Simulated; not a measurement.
# Ti2C(OH)2 MXene monolayer in a perpendicular field, part 3 of 5

Aim: how the Ti2C(OH)2 MXene monolayer screens a field along its normal, and what the field does to its bands. A positive field points along +c.

Plane-wave DFT, PBE-D3(BJ), built-in PAW (set soft_1); PAW set soft_1 (the session's first sound run).

So far. Step 7 (Atoms held, field 0.25 V/Å): The dipole is 0.146 e·Å. Step 8 (Single point, field -0.25 V/Å): The dipole is -0.146 e·Å.

### 9. Response, atoms held

This step: plane-wave DFT, PBE-D3(BJ), built-in PAW (set soft_1); response to a field along the normal, atoms held; PAW set soft_1.

The dipoles give the slope, and the difference of two potentials shows where the field is screened.

This step gave:

```
equivalent conductor thickness p/(ε₀AE) : 13.24 Å
distance between the outer atoms        : 6.782 Å
```

Dipole of the cell against applied field:

| applied field (V/Å) | dipole of the cell (e·Å) |
| --- | --- |
| -0.250 | -0.146 |
| -0.030 | -0.0176 |
| 0.000 | -6.7e-7 |
| 0.030 | 0.0175 |
| 0.150 | 0.0877 |
| 0.250 | 0.146 |

Local field over the applied field, running mean. From the potentials at -0.03 and 0.03 V/Å; running mean over 2.5 Å. Local field over applied field against z:

| z (Å) | local field over applied field |
| --- | --- |
| 4.5 | 0.909 |
| 5.0 | 0.852 |
| 5.5 | 0.767 |
| 6.0 | 0.646 |
| 6.5 | 0.491 |
| 7.0 | 0.307 |
| 7.5 | 0.119 |
| 8.0 | -0.0342 |
| 8.5 | -0.131 |
| 9.0 | -0.174 |
| 9.5 | -0.173 |
| 10.0 | -0.145 |
| 10.5 | -0.106 |
| 11.0 | -0.0748 |
| 11.5 | -0.0511 |
| 12.0 | -0.0323 |
| 12.5 | -0.0230 |
| 13.0 | -0.0412 |
| 13.5 | -0.0593 |
| 14.0 | -0.0879 |
| 14.5 | -0.122 |
| 15.0 | -0.160 |
| 15.5 | -0.176 |
| 16.0 | -0.163 |
| 16.5 | -0.0948 |
| 17.0 | 0.0258 |
| 17.5 | 0.199 |
| 18.0 | 0.389 |
| 18.5 | 0.563 |
| 19.0 | 0.703 |
| 19.5 | 0.807 |
| 20.0 | 0.880 |
| 20.5 | 0.927 |

The induced electron density oscillates, so the rows of the table below give means over windows of 0.5 Å about each position, cut where the curve ends. Its maxima inside the range that stand out by 2 % of the span (Å: e/Å³ per V/Å): 7.43: 0.00255, 9.64: 1.8e-4, 10.46: 7.7e-4, 13.49: 0.00135, 14.73: 0.00125, 15.70: 0.00130. Its minima: 9.09: -0.00130, 10.05: -0.00125, 11.29: -0.00135, 14.32: -7.7e-4, 15.14: -1.8e-4, 17.35: -0.00255.

Electrons, planar mean, per unit field. Table of induced electron density by z; means over each step:

| z (Å) | induced electron density (e/Å³ per V/Å) |
| --- | --- |
| 4.5 | 4.2e-4 |
| 5.0 | 6.6e-4 |
| 5.5 | 0.00102 |
| 6.0 | 0.00150 |
| 6.5 | 0.00203 |
| 7.0 | 0.00243 |
| 7.5 | 0.00252 |
| 8.0 | 0.00212 |
| 8.5 | 7.4e-4 |
| 9.0 | -9.9e-4 |
| 9.5 | -3.6e-4 |
| 10.0 | -7.2e-4 |
| 10.5 | 5.2e-4 |
| 11.0 | -6.3e-4 |
| 11.5 | -7.0e-4 |
| 12.0 | -1.6e-4 |
| 12.5 | 4.3e-5 |
| 13.0 | 2.7e-4 |
| 13.5 | 0.00105 |
| 14.0 | -1.3e-4 |
| 14.5 | 9.7e-6 |
| 15.0 | 4.5e-4 |
| 15.5 | 8.7e-4 |
| 16.0 | 4.0e-4 |
| 16.5 | -0.00151 |
| 17.0 | -0.00237 |
| 17.5 | -0.00253 |
| 18.0 | -0.00228 |
| 18.5 | -0.00181 |
| 19.0 | -0.00128 |
| 19.5 | -8.5e-4 |
| 20.0 | -5.4e-4 |
| 20.5 | -3.5e-4 |

By hand: between -0.03 and 0.03 V/Å the dipole changes by 0.03510 e·Å, a slope of 0.5851 e·Å²/V. A perfect conductor of thickness t has p = ε₀AEt, so t = 180.95 × 0.5851 / 7.996 = 13.24 Å (e/ε₀ = 180.95 V·Å, A in Å²).

The induced dipole is that of a conductor 13.24 Å thick.

### 10. Relaxing in the field, field 0.1 V/Å

This step: plane-wave DFT, PBE-D3(BJ), built-in PAW (set soft_1); PAW set soft_1.

Now the atoms may follow the field. A weak field makes forces of meV/Å to tens of meV/Å, so the force tolerance is set well below the usual one.

input.yaml

```yaml
crystal:
  lattice:
    - [3.0386473194, 0.0, 0.0]
    - [-1.5193236597, 2.6315457717, 0.0]
    - [0.0, 0.0, 24.7821171797]
  atoms:
    - { symbol: H, position: [0.3333333333, 0.6666666667, 0.3631650974] }
    - { symbol: O, position: [0.3333333333, 0.6666666667, 0.4024046563] }
    - { symbol: Ti, position: [0.6666666667, 0.3333333333, 0.4535429129] }
    - { symbol: C, position: [0.0, 0.0, 0.5] }
    - { symbol: Ti, position: [0.3333333333, 0.6666666667, 0.5464570871] }
    - { symbol: O, position: [0.6666666667, 0.3333333333, 0.5975953437] }
    - { symbol: H, position: [0.6666666667, 0.3333333333, 0.6368349026] }
kpoints:
  mp_grid: { grid: [12, 12, 1] }
hamiltonian:
  xc: pbe
  dispersion: d3bj
  pseudopotentials: { kind: paw, paw: { folder: soft_1 } }
scf:
  occupations: { method: fermi_dirac, width: 0.05 }
  convergence: { dr2_threshold: 1.0e-10 }
efield:
  axis: 3
  dipole_correction: true
  ramp_position: 0.9197
  ramp_width: 0.1606
  amplitude: 0.1
relax:
  f_tol: 0.001
  max_steps: 60
output:
  write_potential: true
  write_density: true
  volumetric_format: npy
```

Run with:

```bash
> dft run input.yaml --threads 4 --pin off --max-ram 6144MiB --backend cpu --events-out ev --progress --plain --runs-dir out
```

Numbers of over 12 decimals in the logs are rounded to 6 here.

Log:

```text
[...]
Crystal: 7 atoms, lattice volume = 198.166 Å³
Basis set: ecut = 420 eV, 3851 PW (Γ), exchange–correlation on 48×48×360 points (8 copies of the dense FFT grid, shifted against one another)
Bands: 28, of which v1, the nominal top of the filled ones, is band 21 counted from 1 (20 counted from 0)
Symmetry: 6 space group operations
k-points: 19 of 144 (time reversal used)
[...]
SCF iter   1: F=—  HF=-6431.451757 eV  |F-HF|=—  |Δ(HF+E_count)|=         —  Δρ=1.01e-1  dr2=3.21e1  ethr=3.10e-3  p=0.034 e·Å  D=3.12e-2 V/Å  ΔV_dip=-0.77 eV  dr2_dipole=4.13e-4  V_vac-E_F(+/−)=8.56/7.32 eV  ⟨swp⟩=8.7  Hψ=2781  notcnv=0  defer=1
[...]
SCF iter  32: F=-6423.072028 eV  HF=-6423.072028 eV  |F-HF|=7.46e-11  |Δ(HF+E_count)|=  1.99e-10  Δρ=2.27e-7  dr2=9.93e-11  ethr=1.00e-12  p=0.058 e·Å  D=5.32e-2 V/Å  ΔV_dip=-1.32 eV  dr2_dipole=1.94e-11  V_vac-E_F(+/−)=2.32/1.62 eV  ⟨swp⟩=9.0  Hψ=2780  notcnv=0
[...]
SCF 1 converged in 32 iterations: F = -6423.072028 eV  dr2 = 9.93e-11
[...]
relax step   1: F+E_penalty+E_count = -6423.07202767 eV  Δ(F+E_penalty+E_count) = +0.000e0 eV  max|allowed force component| = 2.619e-2 eV/Å  Δτ_max = 0.0000 Å  (32 SCF iters, accepted)
[...]
SCF iter   9: F=-6423.072048 eV  HF=-6423.072048 eV  |F-HF|=2.36e-11  |Δ(HF+E_count)|=  5.82e-11  Δρ=6.51e-8  dr2=4.59e-11  ethr=1.00e-12  p=0.059 e·Å  D=5.35e-2 V/Å  ΔV_dip=-1.33 eV  dr2_dipole=1.07e-11  V_vac-E_F(+/−)=2.31/1.63 eV  ⟨swp⟩=7.6  Hψ=2470  notcnv=0
[...]
SCF 2 converged in 9 iterations: F = -6423.072048 eV  dr2 = 4.59e-11
relax step   2: F+E_penalty+E_count = -6423.07204753 eV  Δ(F+E_penalty+E_count) = -1.987e-5 eV  max|allowed force component| = 8.715e-3 eV/Å  Δτ_max = 0.0006 Å  (9 SCF iters, accepted)
SCF iter   1: F=—  HF=-6423.071986 eV  |F-HF|=—  |Δ(HF+E_count)|=         —  Δρ=2.78e-5  dr2=1.70e-6  ethr=3.13e-8  p=0.059 e·Å  D=5.35e-2 V/Å  ΔV_dip=-1.33 eV  dr2_dipole=3.36e-8  V_vac-E_F(+/−)=2.31/1.63 eV  ⟨swp⟩=3.3  Hψ=1173  notcnv=0  defer=11
[...]
SCF iter   7: F=-6423.072050 eV  HF=-6423.072050 eV  |F-HF|=1.00e-10  |Δ(HF+E_count)|=  1.11e-10  Δρ=1.49e-7  dr2=9.20e-11  ethr=1.00e-12  p=0.059 e·Å  D=5.36e-2 V/Å  ΔV_dip=-1.33 eV  dr2_dipole=3.26e-13  V_vac-E_F(+/−)=2.31/1.63 eV  ⟨swp⟩=7.7  Hψ=2669  notcnv=0
[...]
SCF 3 converged in 7 iterations: F = -6423.072050 eV  dr2 = 9.20e-11
relax step   3: F+E_penalty+E_count = -6423.07204981 eV  Δ(F+E_penalty+E_count) = -2.271e-6 eV  max|allowed force component| = 1.396e-3 eV/Å  Δτ_max = 0.0001 Å  (7 SCF iters, accepted)
SCF iter   1: F=—  HF=-6423.072016 eV  |F-HF|=—  |Δ(HF+E_count)|=         —  Δρ=5.61e-6  dr2=1.68e-7  ethr=2.75e-9  p=0.059 e·Å  D=5.36e-2 V/Å  ΔV_dip=-1.33 eV  dr2_dipole=1.53e-8  V_vac-E_F(+/−)=2.31/1.63 eV  ⟨swp⟩=2.5  Hψ=1229  notcnv=0  defer=11
[...]
SCF iter   5: F=-6423.072050 eV  HF=-6423.072050 eV  |F-HF|=6.91e-11  |Δ(HF+E_count)|=  3.62e-10  Δρ=7.36e-8  dr2=3.20e-11  ethr=1.00e-12  p=0.059 e·Å  D=5.36e-2 V/Å  ΔV_dip=-1.33 eV  dr2_dipole=2.49e-11  V_vac-E_F(+/−)=2.31/1.63 eV  ⟨swp⟩=7.3  Hψ=2436  notcnv=0
[...]
SCF 4 converged in 5 iterations: F = -6423.072050 eV  dr2 = 3.20e-11
relax step   4: F+E_penalty+E_count = -6423.07204987 eV  Δ(F+E_penalty+E_count) = -6.707e-8 eV  max|allowed force component| = 1.848e-4 eV/Å  Δτ_max = 0.0001 Å  (5 SCF iters, accepted)
[...]
the band table was solved once a step of the walk had ended and its energy, with any forces and stress, was formed, with the checks that follow a solve (3042 applications of the Hamiltonian). They found nothing against the state; the energy, forces and stress were not computed again (output.eigenvalues in the input reference)
[...]
SCF converged after 5 iterations
Free energy (F): -6423.072050 eV
[...]
Internal energy: -6423.054114 eV  (E = F + TS)
E sigma→0 (E₀):  -6423.063082 eV
Entropy (-TS):   -0.017936 eV (-2.562 meV/atom)
Fermi energy:    2.293433 eV
Dipole field:    D = 0.053605 V/Å  (p = 0.058705 e·Å, saw-weighted, corrected)
Work function:   not extracted (applied field tilts the vacuum); planar V_es + V_field profile in the machine report
[...]
--- Forces (eV/Å), atoms counted from 1 ---
  atom   1  H      0.00000000     0.00000000    -0.00014809
  atom   2  O      0.00000000     0.00000000     0.00013335
  atom   3  Ti     0.00000000    -0.00000000     0.00003129
  atom   4  C      0.00000000    -0.00000000    -0.00014442
  atom   5  Ti     0.00000000     0.00000000     0.00016912
  atom   6  O      0.00000000    -0.00000000     0.00015904
  atom   7  H      0.00000000    -0.00000000    -0.00018227
  max |Σ_I F_I| component: 1.80e-5 eV/Å
--- Band table (eV; the first three rows and the last of 19) ---
  k-point 0: bands = [... 17 lower, -2.0102, 0.0462, 0.0462, 1.9868, 2.2796, 2.3272, 2.3272, 2.4699, ... 3 higher]
  k-point 1: bands = [... 17 lower, -1.8274, -0.3138, -0.0593, 2.0574, 2.2070, 2.3716, 2.4703, 2.6675, ... 3 higher]
  k-point 2: bands = [... 17 lower, -1.5930, -1.0489, -0.2668, 1.7327, 2.4344, 2.6340, 2.8203, 3.1242, ... 3 higher]
  k-point 18: bands = [... 17 lower, -2.0730, -2.0724, -1.1270, 2.9826, 3.3107, 3.3154, 4.2362, 4.2397, ... 3 higher]
--- Relaxed structure (4 steps of the walk, 4 accepted, 0 SCFs on fresh bases) ---
  F+E_penalty+E_count = -6423.07204987 eV   max|allowed force component| = 1.848e-4 eV/Å
  atoms:
    - { symbol: H, position: [0.333333, 0.666667, 0.363175] }
    - { symbol: O, position: [0.333333, 0.666667, 0.402425] }
    - { symbol: Ti, position: [0.666667, 0.333333, 0.453515] }
    - { symbol: C, position: [0, 0, 0.499992] }
    - { symbol: Ti, position: [0.333333, 0.666667, 0.546426] }
    - { symbol: O, position: [0.666667, 0.333333, 0.597620] }
    - { symbol: H, position: [0.666667, 0.333333, 0.636847] }
```

Wall time 15 s (4 threads of Arm Neoverse V1, shared host); peak memory 0.5 GiB.

Hardly anything moved in the relaxation; the energy changed by under 0.2 meV an atom.

This step gave:

```yaml
energy_at_zero_smearing: -6423.0631 eV
dipole_along_the_normal: 0.05871 e·Å
```

The relaxation took 4 steps and lowered the energy by 2.2e-5 eV; the largest force on the free atoms ends at 1.8e-4 eV/Å.

The dipole is 0.0587 e·Å.

### 11. Field on, atoms free, field -0.1 V/Å

The opposite sign, again from the field-free geometry; the difference of the two cancels what relaxes without a field.

input.yaml: that of step 10 with these lines changed.

```diff
@@ -27,3 +27,3 @@
   ramp_width: 0.1606
-  amplitude: 0.1
+  amplitude: -0.1
 relax:
```

Log:

```text
[...]
Crystal: 7 atoms, lattice volume = 198.166 Å³
Basis set: ecut = 420 eV, 3851 PW (Γ), exchange–correlation on 48×48×360 points (8 copies of the dense FFT grid, shifted against one another)
Bands: 28, of which v1, the nominal top of the filled ones, is band 21 counted from 1 (20 counted from 0)
Symmetry: 6 space group operations
k-points: 19 of 144 (time reversal used)
[...]
atoms:
    - { symbol: H, position: [0.333333, 0.666667, 0.363153] }
    - { symbol: O, position: [0.333333, 0.666667, 0.402380] }
    - { symbol: Ti, position: [0.666667, 0.333333, 0.453574] }
    - { symbol: C, position: [0, 0, 0.500008] }
    - { symbol: Ti, position: [0.333333, 0.666667, 0.546485] }
    - { symbol: O, position: [0.666667, 0.333333, 0.597575] }
    - { symbol: H, position: [0.666667, 0.333333, 0.636825] }
[key lines of the parts left out:]
SCF converged after 5 iterations
Free energy (F): -6423.072050 eV
Fermi energy:    2.293433 eV
Dipole field:    D = -0.053605 V/Å  (p = -0.058705 e·Å, saw-weighted, corrected)
```

Wall time 15 s (4 threads); peak memory 0.5 GiB.

No atom moved by 0.005 Å in the relaxation.

Numbers from this step:

| Item | Value |
| --- | --- |
| dipole along the normal | -0.05871 e·Å |

The relaxation took 4 steps and lowered the energy by 2.2e-5 eV; the largest force on the free atoms ends at 1.8e-4 eV/Å.

The dipole is -0.0587 e·Å.

### 12. Response, atoms relaxed

This step: plane-wave DFT, PBE-D3(BJ), built-in PAW (set soft_1); response to a field along the normal, atoms relaxed; PAW set soft_1.

The same analysis on the two relaxed runs holds the ionic part too; their mesh is coarser, so small differences from the held value can come from that.

This step gave:

- equivalent conductor thickness p/(ε₀AE): 13.28 Å

Dipole of the cell against applied field:

| applied field (V/Å) | dipole of the cell (e·Å) |
| --- | --- |
| -0.1000 | -0.0587 |
| 0.1000 | 0.0587 |

Local field over the applied field, running mean. From the potentials at -0.1 and 0.1 V/Å; running mean over 2.5 Å. Local field over applied field against z:

z (Å), local field over applied field and a bar from the least value:
```
        5      0.853 #############################
        6      0.642 ########################
        7      0.291 ##############
        8     -0.061 #####
        9     -0.247 
       10     -0.135 ###
       11     -0.046 #####
       12      0.004 #######
       13      0.009 #######
       14     -0.051 #####
       15     -0.178 ##
       16     -0.212 #
       17     -0.006 ######
       18      0.376 #################
       19      0.701 #########################
       20      0.882 ##############################
```

Electrons, planar mean, per unit field. The induced electron density by z:

z (Å), induced electron density (e/Å³ per V/Å) and a bar from the least value:
```
      4.5     0.0004 #################
      5.0     0.0007 #################
      5.5     0.0010 ##################
      6.0     0.0016 ##################
      6.5     0.0021 ###################
      7.0     0.0025 ###################
      7.5     0.0026 ###################
      8.0     0.0022 ###################
      8.5     0.0006 #################
      9.0    -0.0028 ##############
      9.5    -0.0059 ###########
     10.0     0.0001 #################
     10.5     0.0135 #############################
     11.0     0.0147 ##############################
     11.5    -0.0141 ####
     12.0    -0.0045 #############
     12.5     0.0005 #################
     13.0     0.0120 ############################
     13.5     0.0037 ####################
     14.0    -0.0187 
     14.5    -0.0106 #######
     15.0     0.0068 #######################
     15.5     0.0041 ####################
     16.0     0.0014 ##################
     16.5    -0.0015 ###############
     17.0    -0.0025 ###############
     17.5    -0.0026 ##############
     18.0    -0.0024 ###############
     18.5    -0.0019 ###############
     19.0    -0.0013 ################
     19.5    -0.0009 ################
     20.0    -0.0005 ################
     20.5    -0.0003 ################
```

The induced dipole is that of a conductor 13.28 Å thick.

### 13. Same geometry, cutoff 420 eV, functional LDA

This step: plane-wave DFT, LDA, built-in PAW (set soft_1); PAW set soft_1.

The geometry is kept and the functional is LDA; other changes against the main runs: SCF threshold 1.0e-10 → 1.0e-09 eV, k-mesh 18×18×1 → 12×12×1 and no dispersion term, which doesn't act on the electrons.

input.yaml: that of step 11 with these lines changed.

```diff
@@ -16,8 +16,7 @@
 hamiltonian:
-  xc: pbe
-  dispersion: d3bj
-  pseudopotentials: { kind: paw, paw: { folder: soft_1 } }
+  xc: lda
+  pseudopotentials: { kind: paw, paw: { folder: soft_1 }, xc_functional: pbe }
 scf:
   occupations: { method: fermi_dirac, width: 0.05 }
-  convergence: { dr2_threshold: 1.0e-10 }
+  convergence: { dr2_threshold: 1.0e-09 }
 efield:
@@ -27,6 +26,3 @@
   ramp_width: 0.1606
-  amplitude: -0.1
-relax:
-  f_tol: 0.001
-  max_steps: 60
+  amplitude: 0.1
 output:
```

Log:

```text
[...]
Crystal: 7 atoms, lattice volume = 198.166 Å³
Basis set: ecut = 420 eV, 3851 PW (Γ)
Bands: 28, of which v1, the nominal top of the filled ones, is band 21 counted from 1 (20 counted from 0)
Symmetry: 6 space group operations
k-points: 19 of 144 (time reversal used)
[...]
SCF iter   1: F=—  HF=-6299.021785 eV  |F-HF|=—  |Δ(HF+E_count)|=         —  Δρ=9.85e-2  dr2=3.14e1  ethr=3.10e-3  p=0.034 e·Å  D=3.12e-2 V/Å  ΔV_dip=-0.77 eV  dr2_dipole=4.13e-4  V_vac-E_F(+/−)=8.90/7.66 eV  ⟨swp⟩=9.0  Hψ=2868  notcnv=0  defer=2
[...]
SCF iter  25: F=-6290.639131 eV  HF=-6290.639131 eV  |F-HF|=4.32e-10  |Δ(HF+E_count)|=  2.52e-10  Δρ=2.35e-7  dr2=3.97e-10  ethr=2.38e-12  p=0.055 e·Å  D=5.03e-2 V/Å  ΔV_dip=-1.25 eV  dr2_dipole=1.74e-10  V_vac-E_F(+/−)=2.60/1.84 eV  ⟨swp⟩=14.2  Hψ=2789  notcnv=0
[...]
SCF 1 converged in 25 iterations: F = -6290.639131 eV  dr2 = 3.97e-10
[...]
SCF converged after 25 iterations
Free energy (F): -6290.639131 eV
[...]
Internal energy: -6290.621654 eV  (E = F + TS)
E sigma→0 (E₀):  -6290.630392 eV
Entropy (-TS):   -0.017477 eV (-2.497 meV/atom)
Fermi energy:    2.002104 eV
Dipole field:    D = 0.050316 V/Å  (p = 0.055103 e·Å, saw-weighted, corrected)
Work function:   not extracted (applied field tilts the vacuum); planar V_es + V_field profile in the machine report
[...]
--- Band table (eV; the first three rows and the last of 19) ---
  k-point 0: bands = [... 17 lower, -2.2126, -0.1945, -0.1945, 1.7014, 1.9775, 2.0320, 2.0320, 2.1615, ... 3 higher]
  k-point 1: bands = [... 17 lower, -2.0378, -0.5584, -0.3023, 1.7718, 1.9112, 2.0637, 2.1775, 2.3701, ... 3 higher]
  k-point 2: bands = [... 17 lower, -1.8123, -1.2889, -0.5121, 1.4390, 2.1440, 2.3207, 2.5312, 2.8344, ... 3 higher]
  k-point 18: bands = [... 17 lower, -2.2983, -2.2962, -1.3526, 2.6933, 3.0440, 3.0452, 3.9603, 3.9603, ... 3 higher]
```

Elapsed: 8.1 s, on 4 threads; peak memory 0.48 GiB; 31 s of CPU time.

Numbers from this step:

* energy at zero smearing: -6290.6304 eV
* dipole along the normal: 0.05510 e·Å

The dipole is 0.0551 e·Å.

### 14. Same geometry, cutoff 420 eV, functional LDA (run 2)

The same run in the opposite field.

input.yaml: that of step 13 with these lines changed.

```diff
@@ -26,3 +26,3 @@
   ramp_width: 0.1606
-  amplitude: 0.1
+  amplitude: -0.1
 output:
```

Log:

```text
[...]
Crystal: 7 atoms, lattice volume = 198.166 Å³
Basis set: ecut = 420 eV, 3851 PW (Γ)
Bands: 28, of which v1, the nominal top of the filled ones, is band 21 counted from 1 (20 counted from 0)
Symmetry: 6 space group operations
k-points: 19 of 144 (time reversal used)
[...]
k-point 0: bands = [... 17 lower, -2.2126, -0.1945, -0.1945, 1.7014, 1.9775, 2.0320, 2.0320, 2.1615, ... 3 higher]
  k-point 1: bands = [... 17 lower, -2.0378, -0.5584, -0.3023, 1.7718, 1.9112, 2.0637, 2.1776, 2.3701, ... 3 higher]
  k-point 2: bands = [... 17 lower, -1.8123, -1.2889, -0.5121, 1.4391, 2.1440, 2.3207, 2.5312, 2.8344, ... 3 higher]
  k-point 18: bands = [... 17 lower, -2.2983, -2.2962, -1.3526, 2.6933, 3.0441, 3.0452, 3.9603, 3.9603, ... 3 higher]
[key lines of the parts left out:]
SCF converged after 24 iterations
Free energy (F): -6290.639131 eV
Fermi energy:    2.002114 eV
Dipole field:    D = -0.050319 V/Å  (p = -0.055106 e·Å, saw-weighted, corrected)
```

The job ended after 8 s (4 threads; peak memory 0.48 GiB; 31 s of CPU time).

The dipole is -0.0551 e·Å.

### 15. Response at this level

This step: plane-wave DFT, LDA, built-in PAW (set soft_1); response to a field along the normal, atoms held; PAW set soft_1.

The two signs of the field give the slope at this level.

This step gave:

```
equivalent conductor thickness p/(ε₀AE) : 12.47 Å
```

The induced dipole is that of a conductor 12.47 Å thick.

### 16. Same geometry, cutoff 420 eV, functional PBE

This step: plane-wave DFT, PBE, built-in PAW (set soft_1); PAW set soft_1.

The geometry is kept and the functional is PBE; other changes against the main runs: SCF threshold 1.0e-10 → 1.0e-09 eV, k-mesh 18×18×1 → 12×12×1 and no dispersion term, which doesn't act on the electrons.

input.yaml: that of step 14 with these lines changed.

```diff
@@ -16,4 +16,4 @@
 hamiltonian:
-  xc: lda
-  pseudopotentials: { kind: paw, paw: { folder: soft_1 }, xc_functional: pbe }
+  xc: pbe
+  pseudopotentials: { kind: paw, paw: { folder: soft_1 } }
 scf:
@@ -26,3 +26,3 @@
   ramp_width: 0.1606
-  amplitude: -0.1
+  amplitude: 0.1
 output:
```

Log:

```text
[...]
Crystal: 7 atoms, lattice volume = 198.166 Å³
Basis set: ecut = 420 eV, 3851 PW (Γ)
Bands: 28, of which v1, the nominal top of the filled ones, is band 21 counted from 1 (20 counted from 0)
Symmetry: 6 space group operations
k-points: 19 of 144 (time reversal used)
[...]
k-point 0: bands = [... 17 lower, -2.0123, 0.0441, 0.0441, 1.9847, 2.2767, 2.3249, 2.3249, 2.4672, ... 3 higher]
  k-point 1: bands = [... 17 lower, -1.8296, -0.3159, -0.0614, 2.0553, 2.2048, 2.3689, 2.4680, 2.6646, ... 3 higher]
  k-point 2: bands = [... 17 lower, -1.5952, -1.0511, -0.2689, 1.7304, 2.4324, 2.6318, 2.8180, 3.1211, ... 3 higher]
  k-point 18: bands = [... 17 lower, -2.0763, -2.0738, -1.1294, 2.9803, 3.3100, 3.3116, 4.2354, 4.2356, ... 3 higher]
[key lines of the parts left out:]
SCF converged after 35 iterations
Free energy (F): -6421.744857 eV
Fermi energy:    2.291112 eV
Dipole field:    D = 0.053185 V/Å  (p = 0.058245 e·Å, saw-weighted, corrected)
```

It took 9.8 s on 4 threads; peak memory 0.49 GiB.

The dipole is 0.0582 e·Å.

(Continued in part 4 of 5.)

[Logs are printed without paths, hosts, clocks, repeated set-up lines and the standing remarks that a program may print on its own settings, such as how far it seeks lower states.]

[Hosts, paths, dates, database ids (printed as entryN), source tags and the programs' standing remarks are cut or masked in the printed files.]

[Maps of the electrostatic potential energy from the program leave out the sawtooth potential of an applied field or a dipole correction, so their vacuum need not be flat; planar profiles and work functions include it.]
